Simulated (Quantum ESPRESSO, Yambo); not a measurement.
# Quasiparticle gap of AlAs (honeycomb monolayer) in Yambo, part 3 of 3

Aim: the G0W0 gap of AlAs (honeycomb monolayer) on PBE, step by step.

Quantum ESPRESSO 7.5 and Yambo 5.3.0; PBE and many-body steps on it, plane waves. Known limits of the many-body steps: not at the basis limit; no spin-orbit coupling.

So far. Step 3 (Bands along the symmetry lines): The gap is 1.687 eV, as in the run before at this level. Step 4 (Empty states on the mesh, 6×6×1 mesh, 69 bands): On this mesh the gap is 1.687 eV.

### 6. Screening and self-energy, 6×6×1 mesh, 69 bands, screening to 74.8 eV

Now the one-shot GW correction: screening in the RPA, then the self-energy of the levels asked for.

This step: G0W0 on PBE, plane waves, norm-conserving pseudopotentials.

The input, gw1.in:

```
HF_and_locXC
gw0
dyson
ppa
em1d
rim_cut
rim_w
RandQpts= 3000000
RandGvec= 100 RL
CUTGeo= "slab z"
RandGvecW= 9 RL
EXXRLvcs= 100 Ry
VXCRLvcs= 400 Ry
Chimod= "HARTREE"
% BndsRnXp
 1 | 69 |
%
NGsBlkXp= 5.5 Ry
% LongDrXp
 1 | 1 | 0 |
%
% GbndRnge
 1 | 69 |
%
DysSolver= "n"
ExtendOut
PPAPntXp= 27.21138 eV
% QPkrange
 1 | 7 | 10 | 17 |
%
```

The run is started by

```
OMP_NUM_THREADS=1 mpirun -n 4 yambo -F gw1.in -J gw1 -C gw1 > gw1.log
```

The log of the run:

```text
 Yambo, version 5.3.0

 [02] CORE Variables Setup
 =========================

  [... cell, symmetries and grids as in the set-up ...]

  [02.05] Energies & Occupations
  ==============================

  [X] === General ===
  [X] Electronic Temperature                        :  0.000000  0.000000 [eV K]
  [X] Bosonic    Temperature                        :  0.000000  0.000000 [eV K]
  [X] Finite Temperature mode                       : no
  [X] El. density                                   :  0.13014E+24 [cm-3]
  [X] Fermi Level                                   : -2.442539 [eV]

  [X] === Gaps and Widths ===
  [X] Conduction Band Min                           :  1.686942 [eV]
  [X] Valence Band Max                              :  0.000000 [eV]
  [X] Filled Bands                                  :  13
  [X] Empty Bands                                   :   14   69
  [X] Direct Gap                                    :  2.154843 [eV]
  [X] Direct Gap localized at k                     :   7
  [X] Indirect Gap                                  :  1.686942 [eV]
  [X] Indirect Gap between kpts                     :   7   1
  [X] Last valence band width                       :  1.143957 [eV]
  [X] 1st conduction band width                     :  1.510062 [eV]

 [03] Transferred momenta grid and indexing
 ==========================================

 IBZ Q-points                                      :   7
 BZ  Q-points                                      :   36

 K/Q-points units:
 rlu = crystal or reduced units; cc = cartesian coordinates; iku = interal k-units

 Q [1]          [rlu]:  0.000000  0.000000  0.000000
 Q [2]          [rlu]: -0.14235E-17  0.16667       0.0000
 Q [3]          [rlu]: -0.28470E-17  0.33333       0.0000
 Q [4]          [rlu]:  0.42704E-17 -0.50000       0.0000
 Q [5]          [rlu]:  0.166667  0.166667  0.000000
 Q [6]          [rlu]:  0.166667  0.333333  0.000000
 Q [7]          [rlu]:  0.333333  0.333333  0.000000

 [04] Coloumb potential Random Integration (RIM)
 ===============================================

 Performing RIM of v_slab

  [04.01] RIM initialization
  ==========================

  * Diagonal components only detected *

  8 x (sBL volume)        :  0.040885 [a.u.]
  sBZ random points       :  3000000
  Points outside the sBZ  :  24001124
  RL volume               :  0.183984 [a.u.]
  Integrated volume       :  0.183975 [a.u.]

  [04.02] RIM integrals
  =====================

  Gamma point sphere radius             :  0.037013 [a.u.]
  Points outside the sphere             :  2398760
  [Int_sBZ(q=0) 1/q^2]*(Vol_sBZ)^(-1/3) =:  7.400182
                                 should be <:  7.795600

  Summary of Coulomb integrals for non-metallic bands |Q|[au] RIM/Bare

  Q [1] 0.100000E-4 0.949277 * Q [2] 0.157633 0.959241
  Q [5] 0.273028 1.011987 * Q [3] 0.315266 1.015442
  Q [6] 0.417058 1.014970 * Q [4] 0.472899 1.013468
  Q [7] 0.546057 1.010647
  Non-periodic chartesian directions : none
  Optical renormalization            :  26.45617 [au]
  Polarizability dimension           : length

 [05] Coloumb potential CutOffslab
 =================================

 Cut directionsZ
 Slab Cutoff:Z
 Symmetry test passed : yes

 [06] Dipoles
 ============

  [06.01] Setup: observables and procedures
  =========================================

 [07] Dynamic Dielectric Matrix (PPA)
 ====================================

 [WR./gw1//ndb.pp]---------------------------------------------------------------
  Brillouin Zone Q/K grids (IBZ/BZ)                :    7   36    7   36
  RL vectors                                       :  26279 [WF]
  Coulomb cutoff potential                         : slab z
  Electronic Temperature                           :  0.000000 [K]
  Bosonic    Temperature                           :  0.000000 [K]
  PPA    diel. fun.  energies                      : Perdew, Burke & Ernzerhof(X)+Perdew, Burke & Ernzerhof(C)
  wavefunctions                                    : Perdew, Burke & Ernzerhof(X)+Perdew, Burke & Ernzerhof(C)
  Global Gauge                                     : length
  X matrix size                                    :  315
  X band range                                     :    1   69
  X e/h energy range                               : -1.000000 -1.000000 [eV]
  X Time ordering                                  : R
  X Hxc Kernel                                     : HARTREE
  X Drude frequency                                :  0.000000  0.000000
  X poles                                          :  100.0000 [o/o]
  RL vectors in the sum                            :  26279
  [r,Vnl] included                                 : yes
  Field direction                                  :  0.707107E-5  0.707107E-5   0.00000
  BZ energy Double Grid                            : no
  BZ energy DbGd points                            : 0
  BZ Q point size factor                           : -1.000000
  X Optical Averaged directions                    : none

 [08] Local Exchange-Correlation + Non-Local Fock
 ================================================

 [VXC] Plane waves :  182167
 [EXS] Plane waves :  22693

 QP @ state[ 1 ] K range:   1   7
 QP @ state[ 1 ] b range:  10  17

 [xc] Functional : Perdew, Burke & Ernzerhof(X)+Perdew, Burke & Ernzerhof(C)
 [xc] LIBXC used to calculate xc functional
  PP Number of Atomic Species                      :  2
  NLCC RL compoments                               :  182167
  PP Number of Atomic Species                      :  2
  NLCC RL compoments                               :  182167

 [xc] E_xc :  -24.68489 [Ha]
      E_xc :  -49.36978 [Ry]

  Local XC kind (lXC) : Perdew, Burke & Ernzerhof(X)+Perdew, Burke & Ernzerhof(C)
  Non-Local XC kind (nlXC) : Hartree-Fock

  Corrections @ K [1] :  [eV]
 <10|nlXC|10> = -20.03372  0.20050E-17 <10|lXC|10> = -13.18435 -0.18882E-15
 <11|nlXC|11> = -12.45426 -0.46989E-17 <11|lXC|11> = -9.407887  0.37763E-15
 <12|nlXC|12> = -14.85422  0.37184E-17 <12|lXC|12> = -12.81429 -0.94408E-16
 <13|nlXC|13> = -14.85422 -0.12992E-16 <13|lXC|13> = -12.81429  0.18882E-15
 <14|nlXC|14> = -6.559742 -0.15195E-17 <14|lXC|14> = -10.13357 -0.54416E-26
 <15|nlXC|15> = -2.335084 -0.22211E-18 <15|lXC|15> = -4.887451  0.18882E-15
 <16|nlXC|16> = -4.903089 -0.18099E-18 <16|lXC|16> = -9.456108 -0.94408E-16
 <17|nlXC|17> = -4.903075 -0.50863E-18 <17|lXC|17> = -9.456090  0.28323E-15

  Corrections @ K [2] :  [eV]
 <10|nlXC|10> = -20.07766 -0.59981E-17 <10|lXC|10> = -13.32729  0.18882E-15
 <11|nlXC|11> = -14.07724  0.42449E-17 <11|lXC|11> = -11.39211 -0.35830E-30
[...]
Corrections @ K [3] :  [eV]
[...]
Corrections @ K [4] :  [eV]
[...]
Corrections @ K [5] :  [eV]
[...]
Corrections @ K [6] :  [eV]
[...]
Corrections @ K [7] :  [eV]
[...]
<13|nlXC|13> = -13.19638  0.15013E-16 <13|lXC|13> = -11.29874  0.59153E-31
 <14|nlXC|14> = -4.112881  0.18881E-17 <14|lXC|14> = -7.603372  0.47204E-16
 <15|nlXC|15> = -2.958067 -0.91557E-18 <15|lXC|15> = -6.624065 -0.35403E-16
 <16|nlXC|16> = -5.034700 -0.16250E-17 <16|lXC|16> = -9.813539  0.94408E-16
 <17|nlXC|17> = -4.317330  0.31602E-17 <17|lXC|17> = -8.577433  0.23602E-16

  [08.01] Hartree-Fock occupations report
  =======================================

  [Hartree-Fock] === General ===
  [Hartree-Fock] Electronic Temperature             :  0.000000  0.000000 [eV K]
  [Hartree-Fock] Bosonic    Temperature             :  0.000000  0.000000 [eV K]
  [Hartree-Fock] Finite Temperature mode            : no
  [Hartree-Fock] El. density                        :  0.13014E+24 [cm-3]
  [Hartree-Fock] Fermi Level                        : -2.442539 [eV]

  [Hartree-Fock] === Gaps and Widths ===
  [Hartree-Fock] Conduction Band Min                :  5.260770 [eV]
  [Hartree-Fock] Valence Band Max                   : -1.897637 [eV]
  [Hartree-Fock] Filled Bands                       :  13
  [Hartree-Fock] Empty Bands                        :   14   69
  [Hartree-Fock] Direct Gap                         :  7.542970 [eV]
  [Hartree-Fock] Direct Gap localized at k          :   7
  [Hartree-Fock] Indirect Gap                       :  7.158407 [eV]
  [Hartree-Fock] Indirect Gap between kpts          :   7   1
  [Hartree-Fock] Last valence band width            :  1.760559 [eV]
  [Hartree-Fock] 1st conduction band width          :  1.688835 [eV]

 [09] Dyson equation: Newton solver
 ==================================

  [09.01] RIM-W interpolation
  ===========================

  [WARNING] RIM-W works only for 2D semiconductors with slab cutoff
  Found compatible q grid: 2D
  q_min[ 1 ]:  0.16667      0.44747E-11   0.0000     [rlu]
   0.166667  0.083333  0.000000 [iku]
  q_min[ 2 ]:  0.14235E-17  0.16667       0.0000     [rlu]
   0.94819E-11  0.16667       0.0000     [iku]
  G-vectors :  13
  G-vectors loaded:  139
  Number of interpolated frequencies:  2

  Evaluating coefficients q = 0
  Evaluating coefficients q = 0

  [09.02] RIM-W integrals
  =======================

  8 x (sBL volume)        :  0.040885 [a.u.]
  sBZ random points       :  3000000
  Points outside the sBZ  :  24001124
  RL volume               :  0.183984 [a.u.]
  Integrated volume       :  0.183975 [a.u.]

  [09.03] RIM integrals
  =====================

  Comparison between head Wc = W - v averages: < Wc > [au] RIM-W/RIM

   < -Wc [Q = 1] > 0.249231E-1 0.239545E-4 * < -Wc [Q = 2] > 0.004550 0.004390
   < -Wc [Q = 3] > 0.852386E-3 0.834255E-3 * < -Wc [Q = 4] > 0.281935E-3 0.277977E-3
   < -Wc [Q = 5] > 0.001245 0.001215 * < -Wc [Q = 6] > 0.405877E-3 0.400396E-3
   < -Wc [Q = 7] > 0.193266E-3 0.191810E-3

  Comparison between head Wc = W - v averages: < Wc > [au] RIM-W/RIM

   < -Wc [G = 1,G`=0] > 0.249231E-1 0.239545E-4 * < -Wc [G = 2,G`=0] >-0.001584 0.000000
   < -Wc [G = 3,G`=0] >-0.001584 0.000000 * < -Wc [G = 4,G`=0] > 0.906180E-4  0.00000
   < -Wc [G = 5,G`=0] > 0.906185E-4  0.00000 * < -Wc [G = 6,G`=0] >-0.212774E-4  0.00000
   < -Wc [G = 7,G`=0] >-0.212769E-4  0.00000 * < -Wc [G = 8,G`=0] >-0.671982E-5  0.00000
   < -Wc [G = 9,G`=0] >-0.977073E-5  0.00000 * < -Wc [G = 10,G`=0] >-0.670707E-5  0.00000
   < -Wc [G = 11,G`=0] >-0.683269E-5  0.00000 * < -Wc [G = 12,G`=0] >-0.974074E-5  0.00000
   < -Wc [G = 13,G`=0] >-0.682492E-5  0.00000

 [10] G0W0 (W PPA)
 =================

 [  GW  ] Bands range     :    1   69
 [GW/PPA] G damping       :  0.100000 [eV]

 QP @ state[ 1 ] K range:   1   7
 QP @ state[ 1 ] b range:  10  17

  Sc/G bands                                       :    1   69
  Sc/G damping                                     :  0.100000 ev
  Sc bands terminator                              : no
  Sx RL components                                 :  22693

  QP @ state[ 1 ] K range                          :   1   7
  QP @ state[ 1 ] b range                          :  10  17
  GF energies kind                                 : Perdew, Burke & Ernzerhof(X)+Perdew, Burke & Ernzerhof(C)
  GF WF`s kind                                     : Perdew, Burke & Ernzerhof(X)+Perdew, Burke & Ernzerhof(C)
  Xs energies kind                                 : Perdew, Burke & Ernzerhof(X)+Perdew, Burke & Ernzerhof(C)
  Xs WF`s kind                                     : Perdew, Burke & Ernzerhof(X)+Perdew, Burke & Ernzerhof(C)

 [14] Game Over & Game summary
```

This step gave:

```yaml
g0w0_gap_on_the_mesh: 3.105 eV
starting_gap_on_the_mesh: 1.687 eV
k_of_the_valence_top: 0.3333, 0.3333, 0
k_of_the_conduction_bottom: 0, 0, 0
least_direct_g0w0_gap_on_the_computed_points: 3.251 eV
z_at_the_valence_top: 0.7464
z_at_the_conduction_bottom: 0.7652
```

The gap on the mesh goes from 1.69 eV to 3.11 eV, a correction of +1.42 eV.

Limits: finite bands, cutoff and mesh; no spin-orbit coupling. v1 is the top filled band, c1 the lowest empty one. Levels before and after the correction, in eV, zero at the valence-band top of each column:

```
           conduction bottom  valence top
Kohn-Sham               1.69         0.00
     G0W0               3.11         0.00
```

```
                        level  energy (eV)
Kohn-Sham                Γ v3       -2.032
Kohn-Sham             Γ v2-v1       -0.574
Kohn-Sham                Γ c1        1.687
Kohn-Sham                Γ c2        3.699
Kohn-Sham                Γ c3        4.723
Kohn-Sham  (0.333 0.333 0) v3       -4.922
Kohn-Sham  (0.333 0.333 0) v2       -3.197
Kohn-Sham  (0.333 0.333 0) v1        0.000
Kohn-Sham  (0.333 0.333 0) c1        2.155
Kohn-Sham  (0.333 0.333 0) c2        5.041
Kohn-Sham  (0.333 0.333 0) c3        6.252
     G0W0                Γ v3       -2.388
     G0W0             Γ v2-v1       -0.462
     G0W0                Γ c1        3.105
     G0W0                Γ c2        4.680
     G0W0                Γ c3        6.272
     G0W0  (0.333 0.333 0) v3       -5.160
     G0W0  (0.333 0.333 0) v2       -3.408
     G0W0  (0.333 0.333 0) v1        0.000
     G0W0  (0.333 0.333 0) c1        3.251
     G0W0  (0.333 0.333 0) c2        6.220
     G0W0  (0.333 0.333 0) c3        7.795
```

### 7. Where the time went

Times are wall times on the hardware named with each run, good to a factor of about two.

```
                          step     time  memory (GiB)
                  ground state     29 s          0.72
bands along the symmetry lines     18 s          0.57
      empty states on the mesh     32 s          0.96
```

### 8. Summary of results

```json
{"PBE gap": "1.69 eV, indirect", "G0W0 gap on the mesh": "3.11 eV", "GW settings": "6×6×1 mesh, 69 bands, screening to 74.8 eV, Godby-Needs plasmon pole", "known limits": "not at the basis limit; no spin-orbit coupling"}
```

**Reading.** G0W0 moves the gap on the mesh from 1.69 eV to 3.11 eV (+1.42 eV), with Z of 0.75 and 0.77 at the edges. The dearest step here is «screening and self-energy». Bands and cutoff are finite, so the gap is not at the basis limit. The miss can reach some tenths of an eV and take either sign; the mesh is an error of its own. The many-body steps are scalar-relativistic: spin-orbit coupling is not in them.

[Paths, hosts, dates, memory and timing lines, banners, echoed tables and standing remarks are left out of the program output.]

[Logs are printed without paths, hosts, clocks, repeated set-up lines and the standing remarks that a program may print on its own settings, such as how far it seeks lower states.]

[Runs of the session that timed out or met a known fault of the program may be left out.]

[Hosts, paths, dates, database ids (printed as entryN), source tags and the programs' standing remarks are cut or masked in the printed files.]
